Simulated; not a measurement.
# Simulated STM of Cr monolayer on Rh(100), started ferromagnetic, part 3 of 5

Wanted: filled- and empty-state images of Cr monolayer on Rh(100), started ferromagnetic.

Plane-wave DFT, PBE, built-in PAW (the session's first sound run).

So far, work function, upper face (eV): step 2 (relaxing the slab) 3.98.

In doubt: warnings of the run leave room for a lower electronic state (step 3), so energies may not be the lowest and differences between runs may mislead.

**3. Band densities for the images (continued)**

Level of this step: plane-wave DFT, PBE, built-in PAW; Tersoff-Hamann images.

States from -0.5 to 0 eV. Table of planar mean of the window's density by height over the top atom:

| height over the top atom (Å) | planar mean of the window's density (e/Å³) |
| --- | --- |
| 1.50 | 0.00496 |
| 1.75 | 0.00297 |
| 2.00 | 0.00172 |
| 2.25 | 9.8e-4 |
| 2.50 | 5.6e-4 |
| 2.75 | 3.2e-4 |
| 3.00 | 1.8e-4 |
| 3.25 | 1.0e-4 |
| 3.50 | 5.8e-5 |
| 3.75 | 3.3e-5 |
| 4.00 | 1.9e-5 |
| 4.25 | 1.1e-5 |
| 4.50 | 6.0e-6 |
| 4.75 | 3.4e-6 |
| 5.00 | 1.9e-6 |
| 5.25 | 1.1e-6 |
| 5.50 | 6.2e-7 |
| 5.75 | 3.5e-7 |
| 6.00 | 2.0e-7 |
| 6.25 | 1.1e-7 |
| 6.50 | 6.4e-8 |
| 6.75 | 3.6e-8 |
| 7.00 | 2.1e-8 |

Projected DOS per atom over height of the atomic layer and energy from the Fermi level. Layers: Rh2 Rh2 Rh2 Rh2 Cr2 from below.

Ten even steps from '_' (0.15 states/eV) to '@' (2.77 states/eV), each cell a mean:
```
__________
__________
________..
______..%%
________**
________--
________--
::::::::++
****++==@@
**++==--++
##==--::==
@@==**--++
**--++--==
##--++==**
##--==++++
++==****==
##**%%++::
====**++::
------++..
====::++::
--**--%%..
--##++##..
```
Columns: height of the atomic layer (Å) from 8.5 to 16.0 (not evenly spaced); rows upwards: energy from the Fermi level (eV) from -4.97 to 3.92.

Spin density in the ca plane at fractional y = 0.000, with atoms of Rh and Cr within 0.2 Å of it.

Ten even steps from '0' (-0.1 e/Å³) to '9' (3.7 e/Å³), each cell a mean:
```
00000000000000000000001365200000000000000000
00000000000000000000000011000000000000000000
00000000000000000000000000000000000000000000
00000000000000000000000000000000000000000000
00000000000000000000000000000000000000000000
00000000000000000000000000000000000000000000
00000000000000000000000000000000000000000000
00000000000000000000000000000000000000000000
00000000000000000000000133100000000000000000
00000000000000000000001497200000000000000000
```
Columns run along c (16.0 Å, from fractional 0.29 to 0.94 of the cell), rows up along a (3.8 Å). Atoms in or near the plane, at fractional coordinates: Rh at (0.35, 0.00), Rh at (0.42, 0.50), Rh at (0.50, 0.00), Rh at (0.58, 0.50), Cr at (0.65, 0.00).

Band density in the ca plane at fractional y = 0.000, with atoms of Rh and Cr within 0.2 Å of it.

Ten steps, logarithmic in the rise over the least value, from '0' (0.00 Å⁻³) to '9' (0.10 Å⁻³), each cell a mean:
```
24689852000247876310002698521000000000000000
23578631122135664211112466421000000000000000
12345322565312332123321233211000000000000000
11121125787521111245553111110000000000000000
01100026787631001356764100000000000000000000
01110125787531001356664101100000000000000000
11233213676421221234442122110000000000000000
12466521343224553212211354321000000000000000
24689752011146775310002587421000000000000000
25789863000257886310002799521000000000000000
```
Columns run along c (16.0 Å, from fractional 0.29 to 0.94 of the cell), rows up along a (3.8 Å). Atoms in or near the plane, at fractional coordinates: Rh at (0.35, 0.00), Rh at (0.42, 0.50), Rh at (0.50, 0.00), Rh at (0.58, 0.50), Cr at (0.65, 0.00).

Band density in the ca plane at fractional y = 0.000, with atoms of Rh and Cr within 0.2 Å of it.

Ten steps, logarithmic in the rise over the least value, from '0' (0.00 Å⁻³) to '9' (0.70 Å⁻³), each cell a mean:
```
35789863000247876310014798642100000000000000
24577642122135764211112465421100000000000000
12344322465223432124432233211000000000000000
11121125687531111246653111110000000000000000
01110137888741001366764101100000000000000000
01111136787631011356764111100000000000000000
12233223576422221235542122111000000000000000
23456531343224553212322344321000000000000000
24688752111146875311113687532100000000000000
35899973000257876310015899742100000000000000
```
Columns run along c (16.0 Å, from fractional 0.29 to 0.94 of the cell), rows up along a (3.8 Å). Atoms in or near the plane, at fractional coordinates: Rh at (0.35, 0.00), Rh at (0.42, 0.50), Rh at (0.50, 0.00), Rh at (0.58, 0.50), Cr at (0.65, 0.00).

By hand: a state at energy E under a flat barrier decays with κ = 0.512 √(barrier in eV) Å⁻¹. For the window at +0.1 V the mean barrier is 3.92 − (+0.05) = 3.87 eV, so κ = 1.01 Å⁻¹ for states at the zone centre; the fit gives 1.10 Å⁻¹. It is larger, as for states with momentum along the surface, which decay faster.

Over the biases and setpoints the corrugation runs from 0.0078 to 0.24 Å.

**4. Another functional: hamiltonian.xc = "lda"**

This step: plane-wave DFT, LDA, built-in PAW; Tersoff-Hamann images, but for the change named below.

The geometry is kept and the functional is LDA; other changes against the main runs: but for the change named below files.

input.yaml

```yaml
crystal:
  lattice:
    - [3.8, 0.0, 0.0]
    - [0.0, 3.8, 0.0]
    - [0.0, 0.0, 24.575915493]
  atoms:
    - { symbol: Rh, position: [0.0, 0.0, 0.3458670747] }
    - { symbol: Rh, position: [0.5, 0.5, 0.3458670747] }
    - { symbol: Rh, position: [0.0, 0.5, 0.4231785385] }
    - { symbol: Rh, position: [0.5, 0.0, 0.4231785385] }
    - { symbol: Rh, position: [0.0, 0.0, 0.5004724085] }
    - { symbol: Rh, position: [0.5, 0.5, 0.5004724085] }
    - { symbol: Rh, position: [0.0, 0.5, 0.583591641] }
    - { symbol: Rh, position: [0.5, 0.0, 0.583591641] }
    - { symbol: Cr, position: [0.0, 0.0, 0.6520519467], spin: 3.0 }
    - { symbol: Cr, position: [0.5, 0.5, 0.6520519467], spin: 3.0 }
magnetization:
  spin_polarized: true
kpoints:
  mp_grid: { grid: [16, 16, 1] }
hamiltonian:
  xc: lda
scf:
  occupations: { method: fermi_dirac, width: 0.05 }
  convergence: { dr2_threshold: 1.0e-09 }
  n_extra_bands: 22
efield:
  axis: 3
  dipole_correction: true
  ramp_position: 0.97
  ramp_width: 0.06
output:
  band_densities: [{ e_range: [-0.5, 0] }, { e_range: [0, 0.5] }]
  write_potential: true
  write_density: true
  volumetric_format: npy
```

The run is started by

```sh
$ dft run input.yaml --threads 4 --pin off --max-ram 12288MiB --backend cpu --events-out ev --progress --plain --runs-dir out
```

Numbers of over 12 decimals in the logs are rounded to 6 here.

The program printed:

```text
[...]
Crystal: 10 atoms, lattice volume = 354.876 Å³
Basis set: ecut = 420 eV, 6923 PW (Γ)
Bands: 104, of which v1, the nominal top of the filled ones, is band 82 counted from 1 (81 counted from 0)
Symmetry: 16 space group operations
k-points: 45 of 256
[...]
Starting moments: Σ|m| = 6 μB on 2 of 10 sites
[...]
SCF iter   1: F=—  HF=-56878.174394 eV  |F-HF|=—  |Δ(HF+E_count)|=         —  Δρ=7.78e-2 (↑7.78e-2 ↓4.16e-2)  dr2=3.32e1  dr2_m=6.61e0  M=1.627 μB ∫|m|=1.852 μB  β_m=0.41  ethr=3.10e-3  p=-0.000 e·Å  D=-2.59e-7 V/Å  ΔV_dip=0.00 eV  dr2_dipole=6.48e-2  V_vac-E_F(+/−)=6.05/6.05 eV  ⟨swp⟩=7.8  Hψ=40900  notcnv=0  defer=79
[...]
SCF iter  21: F=-56868.385707 eV  HF=-56868.385707 eV  |F-HF|=4.00e-10  |Δ(HF+E_count)|=  1.75e-10  Δρ=9.71e-8 (↑8.07e-8 ↓9.71e-8)  dr2=2.96e-10  dr2_m=5.11e-12  M=0.000 μB ∫|m|=0.000 μB  ethr=1.00e-12  p=0.028 e·Å  D=1.41e-2 V/Å  ΔV_dip=-0.35 eV  dr2_dipole=8.10e-11  V_vac-E_F(+/−)=5.04/5.38 eV  ⟨swp⟩=10.9  Hψ=30431  notcnv=0
SCF 1 converged in 21 iterations: F = -56868.385707 eV  dr2 = 2.96e-10
[...]
Symmetry: 8 space group operations
[...]
SCF iter  12: F=-56868.830323 eV  HF=-56868.830323 eV  |F-HF|=6.84e-10  |Δ(HF+E_count)|=  1.24e-10  Δρ=5.00e-8 (↑5.00e-8 ↓4.91e-8)  dr2=4.99e-10  dr2_m=8.37e-13  M=0.000 μB ∫|m|=5.689 μB  ethr=1.00e-12  p=0.046 e·Å  D=2.35e-2 V/Å  ΔV_dip=-0.58 eV  dr2_dipole=2.17e-10  V_vac-E_F(+/−)=4.81/5.38 eV  ⟨swp⟩=1.0  Hψ=19080  notcnv=0
SCF 2 converged in 12 iterations: F = -56868.830323 eV  dr2 = 4.99e-10
[...]
SCF iter   2: F=-56868.830323 eV  HF=-56868.830323 eV  |F-HF|=3.35e-10  |Δ(HF+E_count)|=  6.55e-11  Δρ=3.29e-8 (↑3.29e-8 ↓3.24e-8)  dr2=2.25e-10  dr2_m=2.68e-13  M=0.000 μB ∫|m|=5.689 μB  ethr=1.00e-12  p=0.046 e·Å  D=2.35e-2 V/Å  ΔV_dip=-0.58 eV  dr2_dipole=9.89e-11  V_vac-E_F(+/−)=4.81/5.38 eV  ⟨swp⟩=5.5  Hψ=18378  notcnv=0
SCF 3 converged in 2 iterations: F = -56868.830323 eV  dr2 = 2.25e-10
Starting moments: Σ|m| = 26 μB on 10 of 10 sites
SCF iter   1: F=—  HF=-56870.988619 eV  |F-HF|=—  |Δ(HF+E_count)|=         —  Δρ=1.29e-1 (↑1.29e-1 ↓5.89e-2)  dr2=7.71e1  dr2_m=2.60e1  M=11.913 μB ∫|m|=11.996 μB  β_m=0.30  ethr=3.10e-3  p=-0.000 e·Å  D=-2.59e-7 V/Å  ΔV_dip=0.00 eV  dr2_dipole=1.20e1  V_vac-E_F(+/−)=5.97/5.97 eV  ⟨swp⟩=8.1  Hψ=44201  notcnv=0  defer=9
[...]
SCF iter   9: F=—  HF=-56868.198470 eV  |F-HF|=—  |Δ(HF+E_count)|=   8.27e-2  Δρ=1.23e-2 (↑1.23e-2 ↓1.11e-2)  dr2=3.18e-1  dr2_m=4.30e-1  M=7.722 μB ∫|m|=8.118 μB  β_m=1.20  ethr=1.30e-4  p=0.089 e·Å  D=4.54e-2 V/Å  ΔV_dip=-1.12 eV  dr2_dipole=1.21e-1  V_vac-E_F(+/−)=4.26/5.37 eV  ⟨swp⟩=1.9  Hψ=10473  notcnv=0  defer=451
[...]
spin-set hold released at iteration 9 (site moments contracting): the magnetisation degrees of freedom join the quasi-Newton model from the next iteration; the mixer history was flushed
SCF iter  10: F=—  HF=-56868.271304 eV  |F-HF|=—  |Δ(HF+E_count)|=   7.28e-2  Δρ=2.95e-3 (↑2.32e-3 ↓2.95e-3)  dr2=1.51e-1  dr2_m=1.47e-2  M=6.881 μB ∫|m|=7.400 μB  β_m=0.35  ethr=1.30e-4  p=0.088 e·Å  D=4.51e-2 V/Å  ΔV_dip=-1.11 eV  dr2_dipole=4.70e-2  V_vac-E_F(+/−)=4.26/5.37 eV  ⟨swp⟩=2.2  Hψ=11946  notcnv=0  defer=451
[...]
SCF iter  29: F=-56868.390533 eV  HF=-56868.390533 eV  |F-HF|=1.75e-10  |Δ(HF+E_count)|=   2.81e-7  Δρ=5.64e-8 (↑5.64e-8 ↓5.47e-8)  dr2=4.19e-11  dr2_m=2.68e-12  M=5.444 μB ∫|m|=6.272 μB  ethr=1.00e-12  p=0.080 e·Å  D=4.09e-2 V/Å  ΔV_dip=-1.01 eV  dr2_dipole=5.01e-12  V_vac-E_F(+/−)=4.40/5.41 eV  ⟨swp⟩=1.2  Hψ=22800  notcnv=0
SCF 4 converged in 29 iterations: F = -56868.390533 eV  dr2 = 4.19e-11
WARN: the starting moments were not kept: 1 of 2 ended reversed and 1 kept their direction, counting a site from 0.1 of the cell's largest site moment. The largest reversed, site 8 (counted from 0, in the order of the report's site_moments_mub), started with +3.0 μB and closes at -2.4e0 μB in its sphere. The net magnetisation is 2.7e-8 μB in size, at most 0.1 of the 6 μB that the starting moments add up to as vectors [...]
[...]
SCF converged after 2 iterations
Magnetization: 0.0000 μB (82.0000 up, 82.0000 down)
Absolute magnetization: 5.6885 μB (∫|ρ↑−ρ↓|, with the PAW one-centre terms)
[...]
Per-site moments (μB) at R_I (Å): [(0.032931, 1.108390), (-0.032931, 1.108390), (7.994760759370321e-10, 1.108264), (7.994761785774737e-10, 1.108264), (-0.053253, 1.108264), (0.053253, 1.108264), (1.7846301764807111e-9, 1.046866), (1.784629865251319e-9, 1.046866), (-2.377818, 1.046866), (2.377818, 1.046866)]
Free energy (F): -56868.830323 eV
[...]
Internal energy: -56868.719877 eV  (E = F + TS)
E sigma→0 (E₀):  -56868.775100 eV
Entropy (-TS):   -0.110446 eV (-11.045 meV/atom)
Fermi energy:    4.971138 eV
Dipole field:    D = 0.023461 V/Å  (p = 0.046012 e·Å, saw-weighted, corrected)
Work function:   Φ+ = 4.8054 eV   Φ− = 5.3820 eV
[...]
--- Band table (eV; the first three rows and the last of 90) ---
  k-point 0 ↑: bands = [... 78 lower, 5.2198, 5.3008, 5.3008, 5.4472, 5.5781, 5.6108, 5.6108, 5.9557, ... 18 higher]
  k-point 1 ↑: bands = [... 78 lower, 5.1729, 5.2880, 5.2998, 5.3911, 5.4808, 5.5643, 5.5957, 5.8555, ... 18 higher]
  k-point 2 ↑: bands = [... 78 lower, 5.0809, 5.2193, 5.2209, 5.2905, 5.3635, 5.4665, 5.5409, 5.6548, ... 18 higher]
  k-point 44 ↓: bands = [... 78 lower, 4.5307, 4.5517, 5.0491, 5.1507, 5.3616, 5.3616, 5.6298, 5.7015, ... 18 higher]
--- Band densities, each state counted as filled ---
  window                                       electrons  max residual (eV)  cut levels
  e_range: [-0.5, 0]                 4.171875 + 4.171875             2.6e-6           0
  e_range: [0, 0.5]                  3.800781 + 3.800781             2.3e-6           0
```

Elapsed: 30 min, on 4 threads of Arm Neoverse V1, shared host; peak memory 6.8 GiB.

Numbers from this step:

* energy at zero smearing: -56868.7751 eV
* work function, upper face: 4.805 eV
* work function, lower face: 5.382 eV
* dipole along the normal: 0.04601 e·Å
* decay constant at -0.5 V: 1.162 Å⁻¹
* decay constant at +0.5 V: 1.159 Å⁻¹
* step between the vacuum levels: -0.5766 eV

Tip height over the top atom over a1 and a2. Constant current at the density 8.226e-04 e/Å^3, sample bias -0.5 V.

Ten even steps from '_' (2.993 Å) to '@' (3.009 Å):
```
@@@@@@%%##**++----....____________....----++**##%%@@@@
@@@@%%%%****++----....____________....----++****%%%%@@
%%%%%%##**++++----::....________....::----++++**##%%%%
####******++==----::................::----==++******##
******++++++==------::::::::::::::::------==++++++****
++++++++====--------------------------------====++++++
--------------------================------------------
----------------====++++++++++++++++====--------------
......::::------==++++************++++==------::::....
..........::--==++++**##%%%%%%%%##**++++==--::........
______....::--==++**##%%%%%%%%%%%%##**++==--::....____
________..::--==++**%%%%@@@@@@@@%%%%**++==--::..______
________..::--==++**%%%%@@@@@@@@%%%%**++==--::..______
________..::--==++**%%%%@@@@@@@@%%%%**++==--::..______
________..::--==++**%%%%@@@@@@@@%%%%**++==--::..______
______....::--==++**##%%%%%%%%%%%%##**++==--::....____
..........::--==++++**##%%%%%%%%##**++++==--::........
......::::------==++++************++++==------::::....
----------------====++++++++++++++++====--------------
--------------------================------------------
++++++++====--------------------------------====++++++
******++++++==------::::::::::::::::------==++++++****
####******++==----::................::----==++******##
%%%%%%##**++++----::....________....::----++++**##%%%%
@@@@%%%%****++----....____________....----++****%%%%@@
@@@@@@%%##**++----....____________....----++**##%%@@@@
@@@@@@%%##**++----....____________....----++**##%%@@@@
```
Columns: a1 from 0 to 0.963; rows upwards: a2 from 0 to 0.963.

Tip height over the top atom over a1 and a2. Constant current at the density 8.226e-04 e/Å^3, sample bias -0.5 V, tip polarisation 0.4 along the up spin.

Ten even steps from '0' (2.969 Å) to '9' (3.043 Å):
```
000001112222333322221110000
000001112223333332221110000
000011122333333333322111000
000111223334444443332211100
011112233444555544433221111
111122334455555555443322111
111223344556666665544332211
222233445667777776654433222
222334456677888877665443322
222334556778888887765543322
223344567788999988776544332
333345567889999998876554333
333345567889999998876554333
333345567889999998876554333
333345567889999998876554333
223344567788999988776544332
222334556778888887765543322
222334456677888877665443322
222233445667777776654433222
111223344556666665544332211
111122334455555555443322111
011112233444555544433221111
000111223334444443332211100
000011122333333333322111000
000001112223333332221110000
000001112222333322221110000
000000112222333322221100000
```
Columns: a1 from 0 to 0.963; rows upwards: a2 from 0 to 0.963.

Tip height over the top atom over a1 and a2. Constant current at the density 3.191e-04 e/Å^3, sample bias +0.5 V.

Values in Å, 12 rows by 16 columns, each cell a mean:
```
3.001 3.002 3.002 3.003 3.001 2.997 2.991 2.987 2.986 2.988 2.993 2.998 3.002 3.003 3.002 3.001
3.002 3.003 3.004 3.005 3.004 3.001 2.997 2.993 2.992 2.995 2.998 3.002 3.005 3.005 3.004 3.002
3.001 3.002 3.005 3.007 3.007 3.005 3.002 2.999 2.999 3.000 3.003 3.006 3.007 3.006 3.004 3.002
2.996 2.998 3.001 3.005 3.006 3.006 3.004 3.002 3.002 3.003 3.005 3.006 3.006 3.004 3.000 2.997
2.989 2.991 2.996 3.001 3.003 3.004 3.003 3.002 3.001 3.002 3.004 3.004 3.002 2.999 2.994 2.990
2.985 2.987 2.992 2.998 3.001 3.002 3.002 3.000 3.000 3.001 3.002 3.002 3.000 2.995 2.990 2.986
2.986 2.989 2.993 2.998 3.002 3.003 3.002 3.001 3.000 3.001 3.003 3.003 3.001 2.996 2.991 2.987
2.992 2.994 2.998 3.003 3.005 3.005 3.004 3.002 3.002 3.003 3.005 3.005 3.004 3.001 2.996 2.993
2.999 3.001 3.003 3.006 3.007 3.006 3.004 3.001 3.001 3.002 3.005 3.007 3.007 3.005 3.002 3.000
3.002 3.003 3.005 3.006 3.006 3.004 3.000 2.997 2.996 2.998 3.002 3.005 3.006 3.006 3.004 3.002
3.001 3.002 3.004 3.004 3.002 2.999 2.994 2.990 2.989 2.992 2.996 3.000 3.003 3.004 3.003 3.002
3.000 3.001 3.002 3.002 3.000 2.995 2.990 2.986 2.985 2.987 2.992 2.997 3.001 3.002 3.002 3.001
```
Columns: a1 from 0 to 0.963; rows upwards: a2 from 0 to 0.963.

Tip height over the top atom over a1 and a2. Constant current at the density 3.191e-04 e/Å^3, sample bias +0.5 V, tip polarisation 0.4 along the up spin.

Values in Å, 12 rows by 16 columns, each cell a mean:
```
2.93 2.93 2.94 2.96 2.97 2.98 2.99 2.99 2.99 2.99 2.98 2.98 2.97 2.95 2.94 2.93
2.94 2.95 2.96 2.97 2.98 2.99 3.00 3.01 3.01 3.00 3.00 2.99 2.98 2.97 2.95 2.94
2.96 2.96 2.98 2.99 3.00 3.02 3.02 3.03 3.03 3.03 3.02 3.01 3.00 2.98 2.97 2.96
2.97 2.98 2.99 3.01 3.02 3.03 3.04 3.05 3.05 3.04 3.04 3.03 3.02 3.00 2.99 2.98
2.98 2.99 3.00 3.02 3.03 3.04 3.05 3.06 3.06 3.06 3.05 3.04 3.03 3.01 2.99 2.98
2.98 2.99 3.00 3.02 3.04 3.05 3.06 3.06 3.06 3.06 3.05 3.04 3.03 3.01 3.00 2.99
2.98 2.99 3.00 3.02 3.04 3.05 3.06 3.06 3.06 3.06 3.05 3.04 3.03 3.01 3.00 2.99
2.98 2.98 3.00 3.01 3.03 3.04 3.05 3.05 3.05 3.05 3.05 3.04 3.02 3.01 2.99 2.98
2.97 2.97 2.98 3.00 3.01 3.03 3.03 3.04 3.04 3.04 3.03 3.02 3.01 2.99 2.98 2.97
2.95 2.96 2.97 2.98 3.00 3.01 3.01 3.02 3.02 3.02 3.01 3.00 2.99 2.98 2.96 2.95
2.93 2.94 2.95 2.96 2.98 2.99 2.99 3.00 3.00 3.00 2.99 2.98 2.97 2.96 2.94 2.94
2.92 2.93 2.94 2.95 2.97 2.98 2.98 2.98 2.99 2.98 2.98 2.97 2.96 2.95 2.93 2.92
```
Columns: a1 from 0 to 0.963; rows upwards: a2 from 0 to 0.963.

Site moment by atom:

| atom | site moment (μB) |
| --- | --- |
| Rh1 | 0.03 |
| Rh2 | -0.03 |
| Rh3 | 0.00 |
| Rh4 | 0.00 |
| Rh5 | -0.05 |
| Rh6 | 0.05 |
| Rh7 | 0.00 |
| Rh8 | 0.00 |
| Cr9 | -2.38 |
| Cr10 | 2.38 |

The work function comes to 4.81 eV, +0.89 eV from the first level.

(Part 3 of 5 ends here.)

[Logs are printed without paths, hosts, clocks, repeated set-up lines and the standing remarks that a program may print on its own settings, such as how far it seeks lower states.]

[Hosts, paths, dates, database ids (printed as entryN), source tags and the programs' standing remarks are cut or masked in the printed files.]
